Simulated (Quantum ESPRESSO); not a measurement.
**MnO2: parallel and opposed starts**

Wanted: the moments of MnO2 and the energy of each order that was tried.

Main program and level: Quantum ESPRESSO 7.5; PBEsol with U = 4 eV on Mn d (ortho-atomic projectors); plane waves with GBRV 1.5 PBEsol potentials, no spin-orbit coupling.

## Step 1: The starting structure

The structure is cubic, space group Fd-3m (No. 227). Conventional cell: a = 8.040 Å, b = 8.040 Å, c = 8.040 Å, α = 90.00°, β = 90.00°, γ = 90.00°. Nearest to Mn lie 6 O at 1.90 Å. Nearest to O lie 3 Mn at 1.90 Å. Farther neighbours and most contacts between anions are not listed.

The cell comes from Materials Project 2023-11-01, a database of computed structures, and need not be the stable phase.

## Step 2: Run 1 (ferro ++++)

The signs are those of the starting moments on the seeded atoms, the atoms that are given a moment.

The input, pw.in:

```
&CONTROL
  calculation = 'scf'
  prefix = 'pwscf'
  outdir = './tmp'
  pseudo_dir = './pseudo'
  disk_io = 'nowf'
/
&SYSTEM
  ibrav = 0
  celldm(1) = 8
  nat = 12
  ntyp = 2
  ecutwfc = 40
  ecutrho = 280
  nbnd = 79
  occupations = 'smearing'
  smearing = 'fd'
  degauss = 0.00367493
  nspin = 2
  starting_magnetization(1) = 0.3
  starting_magnetization(2) = 0
/
&ELECTRONS
  conv_thr = 2.4d-08
  electron_maxstep = 150
  mixing_beta = 0.3
/
ATOMIC_SPECIES
Mn     54.9380 mn_pbesol_v1.5.uspp.F.UPF
O      15.9990 o_pbesol_v1.2.uspp.F.UPF
CELL_PARAMETERS alat
   0.0000000000000    0.9495856074707    0.9495856074707
   0.9495856074707    0.0000000000000    0.9495856074707
   0.9495856074707    0.9495856074707    0.0000000000000
ATOMIC_POSITIONS crystal
Mn      0.6250000000    0.1250000000    0.6250000000
Mn      0.1250000000    0.6250000000    0.6250000000
Mn      0.6250000000    0.6250000000    0.1250000000
Mn      0.6250000000    0.6250000000    0.6250000000
O       0.8328612900    0.3890462400    0.3890462400
O       0.3890462400    0.8328612900    0.3890462400
O       0.3890462400    0.3890462400    0.3890462400
O       0.3890462400    0.3890462400    0.8328612900
O       0.8609537600    0.4171387100    0.8609537600
O       0.4171387100    0.8609537600    0.8609537600
O       0.8609537600    0.8609537600    0.4171387100
O       0.8609537600    0.8609537600    0.8609537600
K_POINTS automatic
4 4 4 0 0 0
HUBBARD {ortho-atomic}
U Mn-3d 4.0000
```

Command:

```bash
$ OMP_NUM_THREADS=1 mpirun -n 4 pw.x -nk 4 -in pw.in > pw.out
```

The program printed:

```text
Program PWSCF v.7.5 starts

     Message from routine setup:
     using ibrav=0 with symmetry is DISCOURAGED, use correct ibrav instead

     K-points division:     npool     =       4
     Subspace diagonalization in iterative solution of the eigenvalue problem:

     G-vector sticks info
     --------------------
     sticks:   dense  smooth     PW     G-vecs:    dense   smooth      PW
     Sum        2233    1273    367                69473    29939    4645

     Using Slab Decomposition

     bravais-lattice index     =            0
     lattice parameter (alat)  =       8.0000  a.u.
     unit-cell volume          =     876.8036 (a.u.)^3
     number of atoms/cell      =           12
     number of atomic types    =            2
     number of electrons       =       108.00
     number of Kohn-Sham states=           79
     kinetic-energy cutoff     =      40.0000  Ry
     charge density cutoff     =     280.0000  Ry
     scf convergence threshold =      2.4E-08
     mixing beta               =       0.3000
     number of iterations used =            8  plain     mixing
     Exchange-correlation= SLA  PW   PSX  PSC
                           (   1   4  10   8   0   0   0)
     Hubbard projectors: ortho-atomic
     Hubbard parameters of DFT+U (Dudarev formulation) in eV:
     U(Mn-3d) =  4.0000

     Internal variables: lda_plus_u =T, lda_plus_u_kind = 0

     Internal variables: orbital_resolved =F, hub_pot_fix =F, apply_U = F

     celldm(1)=   8.000000  celldm(2)=   0.000000  celldm(3)=   0.000000
     celldm(4)=   0.000000  celldm(5)=   0.000000  celldm(6)=   0.000000

     crystal axes: (cart. coord. in units of alat)
               a(1) = (   0.000000   0.949586   0.949586 )
               a(2) = (   0.949586   0.000000   0.949586 )
               a(3) = (   0.949586   0.949586   0.000000 )

     reciprocal axes: (cart. coord. in units 2 pi/alat)
               b(1) = ( -0.526545  0.526545  0.526545 )
               b(2) = (  0.526545 -0.526545  0.526545 )
               b(3) = (  0.526545  0.526545 -0.526545 )

     PseudoPot. # 1 for Mn read from file:
     mn_pbesol_v1.5.uspp.F.UPF
     Pseudo is Ultrasoft + core correction, Zval = 15.0
     Generated by new atomic code, or converted to UPF format
     Using radial grid of  859 points,  6 beta functions with:
                l(1) =   0
                l(2) =   0
                l(3) =   1
                l(4) =   1
                l(5) =   2
                l(6) =   2
     Q(r) pseudized with  8 coefficients,  rinner =    0.950   0.950   0.950
                                                       0.950   0.950

     PseudoPot. # 2 for O  read from file:
     o_pbesol_v1.2.uspp.F.UPF
     Pseudo is Ultrasoft + core correction, Zval =  6.0
     Generated by new atomic code, or converted to UPF format
     Using radial grid of  737 points,  5 beta functions with:
                l(1) =   0
                l(2) =   0
                l(3) =   1
                l(4) =   1
                l(5) =   2
     Q(r) pseudized with  8 coefficients,  rinner =    0.900   0.900   0.900
                                                       0.900   0.900

     atomic species   valence    mass     pseudopotential
     Mn               15.00    54.93800     Mn( 1.00)
     O                 6.00    15.99900     O ( 1.00)

     Starting magnetic structure
     atomic species   magnetization
     Mn              0.300
     O               0.000

     48 Sym. Ops., with inversion, found (24 have fractional translation)

   Cartesian axes

     site n.     atom                  positions (alat units)
         1        Mn     tau(   1) = (   0.7121892   1.1869820   0.7121892  )
         2        Mn     tau(   2) = (   1.1869820   0.7121892   0.7121892  )
         3        Mn     tau(   3) = (   0.7121892   0.7121892   1.1869820  )
         4        Mn     tau(   4) = (   1.1869820   1.1869820   1.1869820  )
         5        O      tau(   5) = (   0.7388654   1.1603058   1.1603058  )
         6        O      tau(   6) = (   1.1603058   0.7388654   1.1603058  )
         7        O      tau(   7) = (   0.7388654   0.7388654   0.7388654  )
         8        O      tau(   8) = (   1.1603058   1.1603058   0.7388654  )
         9        O      tau(   9) = (   1.2136582   1.6350986   1.2136582  )
        10        O      tau(  10) = (   1.6350986   1.2136582   1.2136582  )
        11        O      tau(  11) = (   1.2136582   1.2136582   1.6350986  )
        12        O      tau(  12) = (   1.6350986   1.6350986   1.6350986  )

     number of k points=     8  Fermi-Dirac smearing, width (Ry)=  0.0037
                       cart. coord. in units 2pi/alat
        k(    1) = (   0.0000000   0.0000000   0.0000000), wk =   0.0156250
        k(    2) = (   0.1316364   0.1316364  -0.1316364), wk =   0.1250000
        k(    3) = (  -0.2632727  -0.2632727   0.2632727), wk =   0.0625000
        k(    4) = (   0.2632727   0.0000000   0.0000000), wk =   0.0937500
        k(    5) = (  -0.1316364  -0.3949091   0.3949091), wk =   0.3750000
        k(    6) = (   0.0000000  -0.2632727   0.2632727), wk =   0.1875000
        k(    7) = (  -0.5265455   0.0000000   0.0000000), wk =   0.0468750
        k(    8) = (  -0.5265455   0.2632727   0.0000000), wk =   0.0937500

     Dense  grid:    69473 G-vectors     FFT dimensions: (  60,  60,  60)

     Smooth grid:    29939 G-vectors     FFT dimensions: (  48,  48,  48)

     Check: negative core charge=   -0.000041
     Generating pointlists ...
     new r_m :   0.1855 (alat units)  1.4840 (a.u.) for type    1
     new r_m :   0.1855 (alat units)  1.4840 (a.u.) for type    2

     Initial potential from superposition of free atoms

     starting charge     105.9997, renormalised to     108.0000

     STARTING HUBBARD OCCUPATIONS:

     =================== HUBBARD OCCUPATIONS ===================
     ------------------------ ATOM    1 ------------------------
     Tr[ns(  1)] (up, down, total) =   5.00000  0.00000  5.00000
     Atomic magnetic moment for atom   1 =   5.00000
     [... lines left out ...]
     ------------------------ ATOM    2 ------------------------
     Tr[ns(  2)] (up, down, total) =   5.00000  0.00000  5.00000
     Atomic magnetic moment for atom   2 =   5.00000
     [... lines left out ...]
     ------------------------ ATOM    3 ------------------------
     Tr[ns(  3)] (up, down, total) =   5.00000  0.00000  5.00000
     Atomic magnetic moment for atom   3 =   5.00000
     [... lines left out ...]
     ------------------------ ATOM    4 ------------------------
     Tr[ns(  4)] (up, down, total) =   5.00000  0.00000  5.00000
     Atomic magnetic moment for atom   4 =   5.00000
     [... lines left out ...]
     Number of occupied Hubbard levels =   20.0000

     Atomic wfc used for Hubbard projectors are orthogonalized

     Starting wfcs are   84 randomized atomic wfcs

     Self-consistent Calculation

     iteration #  1     ecut=    40.00 Ry     beta= 0.30
     Davidson diagonalization with overlap
     ethr =  1.00E-02,  avg # of iterations =  5.9

     =================== HUBBARD OCCUPATIONS ===================
     ------------------------ ATOM    1 ------------------------
     Tr[ns(  1)] (up, down, total) =   3.63755  0.36945  4.00700
     Atomic magnetic moment for atom   1 =   3.26810
     [... lines left out ...]
     ------------------------ ATOM    2 ------------------------
     Tr[ns(  2)] (up, down, total) =   3.63755  0.36945  4.00700
     Atomic magnetic moment for atom   2 =   3.26810
     [... lines left out ...]
     ------------------------ ATOM    3 ------------------------
     Tr[ns(  3)] (up, down, total) =   3.63755  0.36945  4.00700
     Atomic magnetic moment for atom   3 =   3.26810
     [... lines left out ...]
     ------------------------ ATOM    4 ------------------------
     Tr[ns(  4)] (up, down, total) =   3.63755  0.36945  4.00700
     Atomic magnetic moment for atom   4 =   3.26810
     [... lines left out ...]
     Number of occupied Hubbard levels =   16.0280

     total energy              =   -1099.76084076 Ry
     estimated scf accuracy    <       8.22610107 Ry

     total magnetization       =    12.00 Bohr mag/cell
     absolute magnetization    =    14.03 Bohr mag/cell

     iteration #  2     ecut=    40.00 Ry     beta= 0.30
     Davidson diagonalization with overlap
     ethr =  7.62E-03,  avg # of iterations =  1.8

     total energy              =   -1101.28627075 Ry
     estimated scf accuracy    <       1.85772104 Ry

     total magnetization       =    12.00 Bohr mag/cell
     absolute magnetization    =    14.36 Bohr mag/cell

     iteration #  3     ecut=    40.00 Ry     beta= 0.30
     Davidson diagonalization with overlap
     ethr =  1.72E-03,  avg # of iterations =  2.2

     total energy              =   -1101.56304923 Ry
     estimated scf accuracy    <       0.26424873 Ry

     total magnetization       =    12.00 Bohr mag/cell
     absolute magnetization    =    14.21 Bohr mag/cell

     [... further iterations left out ...]

     iteration # 12     ecut=    40.00 Ry     beta= 0.30
     Davidson diagonalization with overlap
     ethr =  1.32E-08,  avg # of iterations =  1.0

     total energy              =   -1101.66820055 Ry
     estimated scf accuracy    <       0.00000203 Ry

     total magnetization       =    12.00 Bohr mag/cell
     absolute magnetization    =    14.10 Bohr mag/cell

     iteration # 13     ecut=    40.00 Ry     beta= 0.30
     Davidson diagonalization with overlap
     ethr =  1.88E-09,  avg # of iterations =  1.4

     total energy              =   -1101.66820101 Ry
     estimated scf accuracy    <       0.00000049 Ry

     total magnetization       =    12.00 Bohr mag/cell
     absolute magnetization    =    14.10 Bohr mag/cell

     iteration # 14     ecut=    40.00 Ry     beta= 0.30
     Davidson diagonalization with overlap
     ethr =  4.58E-10,  avg # of iterations =  1.8

     total energy              =   -1101.66820136 Ry
     estimated scf accuracy    <       0.00000005 Ry

     total magnetization       =    12.00 Bohr mag/cell
     absolute magnetization    =    14.09 Bohr mag/cell

     iteration # 15     ecut=    40.00 Ry     beta= 0.30
     Davidson diagonalization with overlap
     ethr =  4.30E-11,  avg # of iterations =  1.6

     Magnetic moment per site  (integrated on atomic sphere of radius R)
     atom   1 (R=0.186)  charge= 11.7230  magn=  2.8013
     atom   2 (R=0.186)  charge= 11.7230  magn=  2.8013
     atom   3 (R=0.186)  charge= 11.7230  magn=  2.8013
     atom   4 (R=0.186)  charge= 11.7230  magn=  2.8013
     atom   5 (R=0.186)  charge=  5.2413  magn= -0.1146
     atom   6 (R=0.186)  charge=  5.2413  magn= -0.1146
     atom   7 (R=0.186)  charge=  5.2413  magn= -0.1146
     atom   8 (R=0.186)  charge=  5.2413  magn= -0.1146
     atom   9 (R=0.186)  charge=  5.2413  magn= -0.1146
     atom  10 (R=0.186)  charge=  5.2413  magn= -0.1146
     atom  11 (R=0.186)  charge=  5.2413  magn= -0.1146
     atom  12 (R=0.186)  charge=  5.2413  magn= -0.1146

     End of self-consistent calculation

     =================== HUBBARD OCCUPATIONS ===================
     ------------------------ ATOM    1 ------------------------
     Tr[ns(  1)] (up, down, total) =   4.13084  0.91674  5.04757
     Atomic magnetic moment for atom   1 =   3.21410
     [... lines left out ...]
     ------------------------ ATOM    2 ------------------------
     Tr[ns(  2)] (up, down, total) =   4.13084  0.91674  5.04757
     Atomic magnetic moment for atom   2 =   3.21410
     [... lines left out ...]
     ------------------------ ATOM    3 ------------------------
     Tr[ns(  3)] (up, down, total) =   4.13084  0.91674  5.04757
     Atomic magnetic moment for atom   3 =   3.21410
     [... lines left out ...]
     ------------------------ ATOM    4 ------------------------
     Tr[ns(  4)] (up, down, total) =   4.13084  0.91674  5.04757
     Atomic magnetic moment for atom   4 =   3.21410
     [... lines left out ...]
     Number of occupied Hubbard levels =   20.1903

     [... lines left out ...]
     the Fermi energy is     8.0366 ev

!    total energy              =   -1101.66820154 Ry
     estimated scf accuracy    <          6.0E-09 Ry
     smearing contrib. (-TS)   =      -0.00000000 Ry
     internal energy E=F+TS    =   -1101.66820154 Ry

     The total energy is F=E-TS. E is the sum of the following terms:
     one-electron contribution =    -773.45768034 Ry
     hartree contribution      =     430.64830442 Ry
     xc contribution           =    -162.52418537 Ry
     ewald contribution        =    -597.04272848 Ry
     Hubbard energy            =       0.70808823 Ry

     total magnetization       =    12.00 Bohr mag/cell
     absolute magnetization    =    14.09 Bohr mag/cell

     convergence has been achieved in  15 iterations

=------------------------------------------------------------------------------=
   JOB DONE.
=------------------------------------------------------------------------------=
```

Wall time 49 s (4 MPI ranks of Arm Neoverse V2, shared host); peak memory 0.86 GiB.

Spin moment in the atom's sphere by atom:

| atom | spin moment in the atom's sphere (μB) |
| --- | --- |
| Mn1 | 2.80 |
| Mn2 | 2.80 |
| Mn3 | 2.80 |
| Mn4 | 2.80 |
| O5 | -0.11 |
| O6 | -0.11 |
| O7 | -0.11 |
| O8 | -0.11 |
| O9 | -0.11 |
| O10 | -0.11 |
| O11 | -0.11 |
| O12 | -0.11 |

Numbers from this step:

| Item | Value |
| --- | --- |
| smearing term TS | 3.59e-9 eV |
| magnetization | 12 μB |
| absolute magnetization | 14.09 μB |
| final state | ferromagnetic |

(Continued in part 2 of 2.)

[Logs and program files are shortened in this print: banners, set-up blocks, solver, clock and traceback lines can be left out without a mark of their own.]

[Logs are printed without paths, hosts, clocks, repeated set-up lines and the standing remarks that a program may print on its own settings, such as how far it seeks lower states.]

[Hosts, paths, dates, database ids (printed as entryN), source tags and the programs' standing remarks are cut or masked in the printed files.]

[Where a cell is said to come from a database of computed structures, the database is the Materials Project.]
